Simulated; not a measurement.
# Simulated STM of W(100)-c(2x2)-S, hollow site

What would an STM show on W(100)-c(2x2)-S, hollow site at several biases?

Main program and level: unnamed code; plane-wave DFT, PBEsol, built-in PAW, in the first sound run; inputs show where later runs differ.

### 1. The starting structure

The cell holds 11 atoms: 10 W and 1 S. Its edges and angles: a = 4.469 Å, b = 4.469 Å, c = 24.876 Å, α = 90.0°, β = 90.0°, γ = 90.0°. Vacuum lies along c.

### 2. Relaxation

The structure is relaxed first, because levels and dipoles at a surface follow the positions of the outer atoms.

input.yaml

```yaml
crystal:
  lattice:
    - [4.4689148571, 0.0, 0.0]
    - [0.0, 4.4689148571, 0.0]
    - [0.0, 0.0, 24.8760385599]
  atoms:
    - { symbol: W, position: [0.0, 0.0, 0.3416942766] }
    - { symbol: W, position: [0.5, 0.5, 0.3416942766] }
    - { symbol: W, position: [0.0, 0.5, 0.4052092127] }
    - { symbol: W, position: [0.5, 0.0, 0.4052092127] }
    - { symbol: W, position: [0.0, 0.0, 0.4687241488] }
    - { symbol: W, position: [0.5, 0.5, 0.4687241488] }
    - { symbol: W, position: [0.0, 0.5, 0.5322390849] }
    - { symbol: W, position: [0.5, 0.0, 0.5322390849] }
    - { symbol: W, position: [0.0, 0.0, 0.5957540211] }
    - { symbol: W, position: [0.5, 0.5, 0.5957540211] }
    - { symbol: S, position: [0.5, 0.0, 0.6583057234] }
kpoints:
  mp_grid: { grid: [6, 6, 1] }
hamiltonian:
  xc: pbesol
scf:
  occupations: { method: fermi_dirac, width: 0.1 }
  convergence: { dr2_threshold: 1.0e-08 }
efield:
  axis: 3
  dipole_correction: true
  ramp_position: 0.97
  ramp_width: 0.06
relax:
  f_tol: 0.015
  max_steps: 90
  constraints: [{ sites: [0, 1, 2, 3] }]
output:
  write_potential: true
  write_density: true
  volumetric_format: npy
```

The run is started by

```sh
$ dft run input.yaml --threads 4 --pin off --max-ram 6144MiB --backend cpu --events-out ev --progress --plain --runs-dir out
```

Numbers of over 12 decimals in the logs are rounded to 6 here.

Output:

```text
Engine: dft, x86_64-unknown-linux-gnu
Pseudopotentials: kind: paw
Pseudopotential: W, paw, valence charge 14, recommended cutoff 420 eV (normal), W.paw
Pseudopotential: S, paw, valence charge 6, recommended cutoff 420 eV (normal), S.paw
Functional definition: PBEsol
  exchange = pbesol_x
  correlation = pbesol_c
Crystal: 11 atoms, lattice volume = 496.804 Å³
Basis set: ecut = 420 eV, 9795 PW (Γ), exchange–correlation on 60×60×360 points (8 copies of the dense FFT grid, shifted against one another)
Bands: 88, of which v1, the nominal top of the filled ones, is band 73 counted from 1 (72 counted from 0)
Symmetry: 8 space group operations
Space group: P4mm (ITA 99), of the structure as read, at distance tolerance 7.9e-5 Å
k-points: 10 of 36
Non-local potential: W, projectors of the file, l = 0: 3, l = 1: 2, l = 2: 2, l = 3: 1
Non-local potential: S, projectors of the file, l = 0: 2, l = 1: 2, l = 2: 2
PAW form: soft (Blöchl's): semilocal exchange-correlation on the pseudo side does not see the compensation charge
PAW frozen core: W, regenerated for the run's functional, and the local potential with it (the file was generated under x = pbe(κ = 0.804, μ = 0.219515), c = pbe(β = 0.066725))
PAW frozen core: S, regenerated for the run's functional, and the local potential with it (the file was generated under x = pbe(κ = 0.804, μ = 0.219515), c = pbe(β = 0.066725))
PAW one-centre angular grid: W, 590 points (default); XC on 64 Gauss nodes
PAW one-centre angular grid: S, 110 points (default); XC on 64 Gauss nodes
Initial density: superposition of atomic densities (neutral atoms: chi_scale 0, normalization atom), corrected by the library's trained network
Initial wavefunctions: pseudopotential atomic-orbital guess
Functional: x = pbesol(κ = 0.804, μ = 0.123457), c = pbesol(β = 0.046)
SCF iter   1: F=—  HF=-103442.632605 eV  |F-HF|=—  |Δ(HF+E_count)|=         —  Δρ=6.40e-3  dr2=4.55e-1  ethr=1.77e-3  p=-0.064 e·Å  D=-2.32e-2 V/Å  ΔV_dip=0.58 eV  dr2_dipole=4.57e-3  V_vac-E_F(+/−)=4.99/4.42 eV  ⟨swp⟩=9.3  Hψ=4430  notcnv=0
efield: sawtooth ramp at fractional position 0.9700 (set: `efield.ramp_position`, or a place that a band, a saddle search or an elastic batch's reference lends), width 0.0600; the density the first Hamiltonian is built on has a dipole p = -0.064 e·Å; the dipole correction subtracts the counter field D = -2.32e-2 V/Å, which shifts the + side's vacuum level by +0.58 eV against the − side's; the planar-averaged density in the ramp window peaks in size at 2.1e-5 e/Å³
preconditioner: auto → LDOS  [metal: Δε(μ)=0.019 eV  Ē_g=4.775 eV  σ=0.100 eV  W_gap=0.05  n_scr=96 (ndim 8)  ℏωp=13.5 eV  f_vac=0.564  D(μ)=10.13/eV (n_scr^D=58)  β→1.0]
SCF iter   2: F=—  HF=-103442.622927 eV  |F-HF|=—  |Δ(HF+E_count)|=   9.68e-3  Δρ=4.89e-3  dr2=3.39e-1  ethr=3.12e-4  p=-0.073 e·Å  D=-2.65e-2 V/Å  ΔV_dip=0.66 eV  dr2_dipole=1.31e-3  V_vac-E_F(+/−)=5.03/4.37 eV  ⟨swp⟩=3.0  Hψ=1528  notcnv=0
SCF iter   3: F=—  HF=-103442.583481 eV  |F-HF|=—  |Δ(HF+E_count)|=   3.94e-2  Δρ=1.07e-3  dr2=1.51e-2  ethr=2.32e-4  p=-0.069 e·Å  D=-2.52e-2 V/Å  ΔV_dip=0.63 eV  dr2_dipole=1.55e-5  V_vac-E_F(+/−)=5.01/4.38 eV  ⟨swp⟩=2.3  Hψ=1339  notcnv=0
SCF iter   4: F=—  HF=-103442.582328 eV  |F-HF|=—  |Δ(HF+E_count)|=   1.15e-3  Δρ=3.57e-4  dr2=1.76e-3  ethr=1.03e-5  p=-0.069 e·Å  D=-2.50e-2 V/Å  ΔV_dip=0.62 eV  dr2_dipole=1.87e-4  V_vac-E_F(+/−)=4.99/4.37 eV  ⟨swp⟩=2.6  Hψ=1277  notcnv=0
SCF iter   5: F=—  HF=-103442.582192 eV  |F-HF|=—  |Δ(HF+E_count)|=   1.36e-4  Δρ=1.19e-4  dr2=2.76e-4  ethr=1.21e-6  p=-0.068 e·Å  D=-2.49e-2 V/Å  ΔV_dip=0.62 eV  dr2_dipole=4.49e-5  V_vac-E_F(+/−)=4.98/4.36 eV  ⟨swp⟩=2.2  Hψ=1215  notcnv=0
SCF iter   6: F=—  HF=-103442.582186 eV  |F-HF|=—  |Δ(HF+E_count)|=   6.09e-6  Δρ=6.67e-5  dr2=6.11e-5  ethr=1.89e-7  p=-0.068 e·Å  D=-2.47e-2 V/Å  ΔV_dip=0.61 eV  dr2_dipole=1.15e-6  V_vac-E_F(+/−)=4.97/4.36 eV  ⟨swp⟩=2.2  Hψ=1236  notcnv=0
SCF iter   7: F=—  HF=-103442.582058 eV  |F-HF|=—  |Δ(HF+E_count)|=   1.28e-4  Δρ=1.42e-5  dr2=1.97e-6  ethr=4.19e-8  p=-0.068 e·Å  D=-2.46e-2 V/Å  ΔV_dip=0.61 eV  dr2_dipole=8.80e-8  V_vac-E_F(+/−)=4.97/4.36 eV  ⟨swp⟩=2.2  Hψ=1211  notcnv=0
SCF iter   8: F=—  HF=-103442.581827 eV  |F-HF|=—  |Δ(HF+E_count)|=   2.32e-4  Δρ=5.81e-6  dr2=4.38e-7  ethr=1.35e-9  p=-0.068 e·Å  D=-2.46e-2 V/Å  ΔV_dip=0.61 eV  dr2_dipole=1.02e-10  V_vac-E_F(+/−)=4.97/4.36 eV  ⟨swp⟩=3.6  Hψ=1850  notcnv=0
SCF iter   9: F=—  HF=-103442.581827 eV  |F-HF|=—  |Δ(HF+E_count)|=   1.06e-7  Δρ=1.71e-6  dr2=3.78e-8  ethr=3.00e-10  p=-0.067 e·Å  D=-2.46e-2 V/Å  ΔV_dip=0.61 eV  dr2_dipole=3.20e-10  V_vac-E_F(+/−)=4.97/4.36 eV  ⟨swp⟩=2.3  Hψ=1304  notcnv=0
SCF iter  10: F=-103442.581827 eV  HF=-103442.581827 eV  |F-HF|=5.53e-10  |Δ(HF+E_count)|=   2.01e-8  Δρ=5.96e-7  dr2=7.48e-9  ethr=6.85e-12  p=-0.067 e·Å  D=-2.46e-2 V/Å  ΔV_dip=0.61 eV  dr2_dipole=8.16e-10  V_vac-E_F(+/−)=4.97/4.36 eV  ⟨swp⟩=11.6  Hψ=6791  notcnv=0
SCF 1 converged in 10 iterations: F = -103442.581827 eV  dr2 = 7.48e-9
  greatest PAW one-centre occupation: 1.000 electrons in one spin orbital (limit 2), on the W atom at site 3 (counted from 0), in its partial waves of l = 0
relax step   1: F+E_penalty+E_count = -103442.58182675 eV  Δ(F+E_penalty+E_count) = +0.000e0 eV  max|allowed force component| = 1.947e0 eV/Å  Δτ_max = 0.0000 Å  (10 SCF iters, accepted)
Initial density: handed on by an earlier stage of this run
Initial wavefunctions: those handed on with the density
iter 1 solved again at ethr=4.22e-4 eV; its pass at ethr=3.10e-3 eV (dr2=6.16e-1 eV) is discarded
SCF iter   1: F=—  HF=-103443.026112 eV  |F-HF|=—  |Δ(HF+E_count)|=         —  Δρ=5.99e-3  dr2=5.41e-1  ethr=4.22e-4  p=-0.067 e·Å  D=-2.46e-2 V/Å  ΔV_dip=0.61 eV  dr2_dipole=1.89e-1  V_vac-E_F(+/−)=4.92/4.31 eV  ⟨swp⟩=2.0  Hψ=3265  notcnv=0
efield: sawtooth ramp at fractional position 0.9700 (set: `efield.ramp_position`, or a place that a band, a saddle search or an elastic batch's reference lends), width 0.0600; the density the first Hamiltonian is built on has a dipole p = -0.067 e·Å; the dipole correction subtracts the counter field D = -2.46e-2 V/Å, which shifts the + side's vacuum level by +0.61 eV against the − side's; the planar-averaged density in the ramp window peaks in size at 2.1e-6 e/Å³
preconditioner: auto → LDOS  [metal: Δε(μ)=0.027 eV  Ē_g=4.864 eV  σ=0.100 eV  W_gap=0.07  n_scr=96 (ndim 8)  ℏωp=13.5 eV  f_vac=0.569  D(μ)=9.98/eV (n_scr^D=58)  β→1.0]
[...]
SCF iter  10: F=-103443.227609 eV  HF=-103443.227609 eV  |F-HF|=6.81e-9  |Δ(HF+E_count)|=   1.82e-8  Δρ=4.76e-7  dr2=3.30e-9  ethr=6.85e-12  p=0.030 e·Å  D=1.08e-2 V/Å  ΔV_dip=-0.27 eV  dr2_dipole=7.19e-10  V_vac-E_F(+/−)=4.12/4.39 eV  ⟨swp⟩=10.9  Hψ=6291  notcnv=0
SCF 3 converged in 10 iterations: F = -103443.227609 eV  dr2 = 3.30e-9
  greatest PAW one-centre occupation: 1.000 electrons in one spin orbital (limit 2), on the W atom at site 2 (counted from 0), in its partial waves of l = 0
relax step   3: F+E_penalty+E_count = -103443.22760893 eV  Δ(F+E_penalty+E_count) = -2.687e-1 eV  max|allowed force component| = 8.991e-1 eV/Å  Δτ_max = 0.1949 Å  (10 SCF iters, accepted)
[...]
relax step   4: F+E_penalty+E_count = -103443.33275584 eV  Δ(F+E_penalty+E_count) = -1.051e-1 eV  max|allowed force component| = 2.080e-1 eV/Å  Δτ_max = 0.1993 Å  (9 SCF iters, accepted)
SCF iter   1: F=—  HF=-103443.336834 eV  |F-HF|=—  |Δ(HF+E_count)|=         —  Δρ=9.71e-4  dr2=2.19e-2  ethr=1.13e-4  p=0.050 e·Å  D=1.81e-2 V/Å  ΔV_dip=-0.45 eV  dr2_dipole=4.00e-3  V_vac-E_F(+/−)=3.94/4.39 eV  ⟨swp⟩=2.4  Hψ=1548  notcnv=0
efield: sawtooth ramp at fractional position 0.9700 (set: `efield.ramp_position`, or a place that a band, a saddle search or an elastic batch's reference lends), width 0.0600; the density the first Hamiltonian is built on has a dipole p = 0.050 e·Å; the dipole correction subtracts the counter field D = 1.81e-2 V/Å, which shifts the + side's vacuum level by -0.45 eV against the − side's; the planar-averaged density in the ramp window peaks in size at 1.0e-6 e/Å³
preconditioner: auto → LDOS  [metal: Δε(μ)=0.051 eV  Ē_g=5.071 eV  σ=0.100 eV  W_gap=0.13  n_scr=96 (ndim 8)  ℏωp=13.5 eV  f_vac=0.578  D(μ)=9.35/eV (n_scr^D=50)  β→1.0]
SCF iter   2: F=—  HF=-103443.335880 eV  |F-HF|=—  |Δ(HF+E_count)|=   9.54e-4  Δρ=3.55e-4  dr2=1.95e-3  ethr=1.50e-5  p=0.049 e·Å  D=1.79e-2 V/Å  ΔV_dip=-0.44 eV  dr2_dipole=2.61e-5  V_vac-E_F(+/−)=3.95/4.39 eV  ⟨swp⟩=2.0  Hψ=1222  notcnv=0
SCF iter   3: F=—  HF=-103443.335753 eV  |F-HF|=—  |Δ(HF+E_count)|=   1.28e-4  Δρ=2.46e-4  dr2=8.77e-4  ethr=1.33e-6  p=0.049 e·Å  D=1.78e-2 V/Å  ΔV_dip=-0.44 eV  dr2_dipole=9.38e-8  V_vac-E_F(+/−)=3.95/4.39 eV  ⟨swp⟩=2.8  Hψ=1409  notcnv=0
SCF iter   4: F=—  HF=-103443.335669 eV  |F-HF|=—  |Δ(HF+E_count)|=   8.39e-5  Δρ=4.40e-5  dr2=3.15e-5  ethr=6.01e-7  p=0.049 e·Å  D=1.77e-2 V/Å  ΔV_dip=-0.44 eV  dr2_dipole=2.73e-7  V_vac-E_F(+/−)=3.95/4.39 eV  ⟨swp⟩=2.1  Hψ=1176  notcnv=0
SCF iter   5: F=—  HF=-103443.335568 eV  |F-HF|=—  |Δ(HF+E_count)|=   1.01e-4  Δρ=2.11e-5  dr2=5.85e-6  ethr=2.16e-8  p=0.048 e·Å  D=1.76e-2 V/Å  ΔV_dip=-0.44 eV  dr2_dipole=6.63e-8  V_vac-E_F(+/−)=3.95/4.39 eV  ⟨swp⟩=2.0  Hψ=1247  notcnv=0
SCF iter   6: F=—  HF=-103443.335328 eV  |F-HF|=—  |Δ(HF+E_count)|=   2.40e-4  Δρ=4.01e-6  dr2=2.18e-7  ethr=4.00e-9  p=0.048 e·Å  D=1.76e-2 V/Å  ΔV_dip=-0.44 eV  dr2_dipole=2.82e-8  V_vac-E_F(+/−)=3.96/4.39 eV  ⟨swp⟩=2.0  Hψ=1213  notcnv=0
SCF iter   7: F=—  HF=-103443.335328 eV  |F-HF|=—  |Δ(HF+E_count)|=   2.22e-8  Δρ=1.71e-6  dr2=4.12e-8  ethr=1.49e-10  p=0.048 e·Å  D=1.75e-2 V/Å  ΔV_dip=-0.44 eV  dr2_dipole=3.93e-9  V_vac-E_F(+/−)=3.96/4.39 eV  ⟨swp⟩=3.0  Hψ=1913  notcnv=0
SCF iter   8: F=-103443.335328 eV  HF=-103443.335328 eV  |F-HF|=1.50e-9  |Δ(HF+E_count)|=   1.39e-8  Δρ=5.51e-7  dr2=5.36e-9  ethr=6.85e-12  p=0.048 e·Å  D=1.75e-2 V/Å  ΔV_dip=-0.44 eV  dr2_dipole=2.25e-11  V_vac-E_F(+/−)=3.96/4.39 eV  ⟨swp⟩=11.8  Hψ=6718  notcnv=0
SCF 5 converged in 8 iterations: F = -103443.335328 eV  dr2 = 5.36e-9
relax step   5: F+E_penalty+E_count = -103443.33532803 eV  Δ(F+E_penalty+E_count) = -2.572e-3 eV  max|allowed force component| = 1.062e-2 eV/Å  Δτ_max = 0.0158 Å  (8 SCF iters, accepted)
NSCF: frozen V_eff on 10 k-points
the search or the solves at the SCF's close seem to have found levels that the self-consistency loop had missed (the run counts 1). By its estimate they hold 1.54e-12 electrons. The energies and the density leave them out; if the run goes on with those levels, later outputs use occupations computed again with them
WARN: The output density's exchange-correlation potential varies sharply where the density is thin. Do not read a vacuum level from v_tot or v_xc, or from such a field of the output density. On a cell that repeats whose density bears no net charge and no dipole along the vacuum's axis use v_es (v_loc + v_h of the components); under efield.dipole_correction with no amplitude use v_es + v_field, which holds any externa [...]
SCF converged after 8 iterations
Free energy (F): -103443.335328 eV
Harris-Foulkes:  -103443.335328 eV  (|F-HF|=1.50e-9)
Internal energy: -103443.024029 eV  (E = F + TS)
E sigma→0 (E₀):  -103443.179679 eV
Entropy (-TS):   -0.311299 eV (-28.300 meV/atom)
Fermi energy:    4.860573 eV
Dipole field:    D = 0.017522 V/Å  (p = 0.048107 e·Å, saw-weighted, corrected)
Work function:   Φ+ = 3.9566 eV   Φ− = 4.3925 eV
Levels:          The Fermi level and band energies are counted from a zero that moves with the ramp; work functions are not
--- Per-component energies (eV) ---
  E_band       = -3306.002996
  E_kinetic    = 4597.650770
  E_local      = -188200.123169  (includes V_loc(G=0)·N_el)
  E_nonlocal   = 67.571786
  E_hartree    = 91982.630551
  E_xc         = -2737.731023
  E_vxc        = -2460.046500  (∫ρ·V_xc dr)
  E_paw        = -84946.252704  (= ΣΔE_a)
  E_vpaw       = -1277.979988  (= ΣTr[D̂ρ^β])
  E_aug_tail   = -0.000605  (compensation charges beyond the density's cutoff)
  E_efield     = 0.000421  (sawtooth field / dipole correction)
  E_vefield    = 1.645779  (∫n·V_field dr)
  E_ewald      = 75790.950073
  E_core_change = 2.279871  (= ΣΔE_core)
  E_smearing   = -0.311299  (= −TS)
  E_closure    = 0.000000  (closes the sum)
  Σ components = -103443.335328   (vs F -103443.335328, Δ=0.00e0)
--- Forces (eV/Å), atoms counted from 1 ---
  atom   1  W      0.00000000     0.00000000     1.62104218
  atom   2  W      0.00000000     0.00000000     1.62104218
  atom   3  W      0.00000000     0.00000000    -1.61607355
  atom   4  W     -0.00000000     0.00000000    -1.61719315
  atom   5  W      0.00000000     0.00000000    -0.00744034
  atom   6  W     -0.00000000     0.00000000    -0.00744034
  atom   7  W     -0.00000000     0.00000000     0.00533708
  atom   8  W     -0.00000000     0.00000000    -0.01062130
  atom   9  W     -0.00000000     0.00000000     0.00111405
  atom  10  W      0.00000000     0.00000000     0.00111405
  atom  11  S      0.00000000     0.00000000     0.00912866
  max |Σ_I F_I| component: 9.53e-6 eV/Å
--- Band table (eV; the first three rows and the last of 10) ---
  k-point 0: bands = [... 69 lower, 4.2767, 4.5974, 4.7258, 4.8040, 4.8040, 5.7921, 6.1070, 6.2976, ... 11 higher]
  k-point 1: bands = [... 69 lower, 4.2541, 4.4131, 4.6645, 5.2655, 5.2852, 5.6125, 5.7659, 6.0340, ... 11 higher]
  k-point 2: bands = [... 69 lower, 3.8405, 4.4603, 4.6976, 4.8354, 4.9767, 5.1762, 5.2191, 5.7140, ... 11 higher]
  k-point 9: bands = [... 69 lower, 4.1617, 4.4668, 4.6895, 4.7279, 4.8070, 4.8070, 5.5219, 5.5964, ... 11 higher]
--- Relaxed structure (5 steps of the walk, 5 accepted, 0 SCFs on fresh bases) ---
  F+E_penalty+E_count = -103443.33532803 eV   max|allowed force component| = 1.062e-2 eV/Å
  atoms:
    - { symbol: W, position: [0.0, 0.0, 0.341694] }
    - { symbol: W, position: [0.5, 0.5, 0.341694] }
    - { symbol: W, position: [0.0, 0.5, 0.405209] }
    - { symbol: W, position: [0.5, 0.0, 0.405209] }
    - { symbol: W, position: [0, 0.0, 0.467310] }
    - { symbol: W, position: [0.5, 0.5, 0.467310] }
    - { symbol: W, position: [0, 0.5, 0.531962] }
    - { symbol: W, position: [0.5, 0.0, 0.529530] }
    - { symbol: W, position: [0, 0.0, 0.591418] }
    - { symbol: W, position: [0.5, 0.5, 0.591418] }
    - { symbol: S, position: [0.5, 0.0, 0.634600] }
```

The job ended after 16 s (4 threads of AMD EPYC 9R45, shared host; peak memory 1.3 GiB; 63 s of CPU time).

The steps of the relaxation:

```
step  energy less that of the first step (eV)  largest force component (eV/Å)
   1                                   0.0000                          1.9466
   2                                  -0.3771                          1.5890
   3                                  -0.6458                          0.8991
   4                                  -0.7509                          0.2080
   5                                  -0.7535                          0.0106
```

The run keeps the 8 symmetry operations that it works with, so distortions that break them were not tested.

The atoms that moved most (Å):

```
atom     dx     dy      dz  length
 S11  0.000  0.000  -0.590   0.590
  W9  0.000  0.000  -0.108   0.108
 W10  0.000  0.000  -0.108   0.108
  W8  0.000  0.000  -0.067   0.067
  W5  0.000  0.000  -0.035   0.035
  W6  0.000  0.000  -0.035   0.035
  W7  0.000  0.000  -0.007   0.007
```

This step gave:

| Quantity | Value |
| --- | --- |
| energy at zero smearing | -103443.1797 eV |
| work function, upper face | 3.957 eV |
| work function, lower face | 4.393 eV |
| dipole along the normal | 0.04811 e·Å |
| step between the vacuum levels | -0.4359 eV |

The relaxation took 5 steps and lowered the energy by 0.75 eV; the largest force on the free atoms ends at 0.011 eV/Å.

The work function of the upper face is 3.96 eV.

(Continued in part 2 of 3.)

[Logs are printed without paths, hosts, clocks, repeated set-up lines and the standing remarks that a program may print on its own settings, such as how far it seeks lower states.]

[Hosts, paths, dates, database ids (printed as entryN), source tags and the programs' standing remarks are cut or masked in the printed files.]
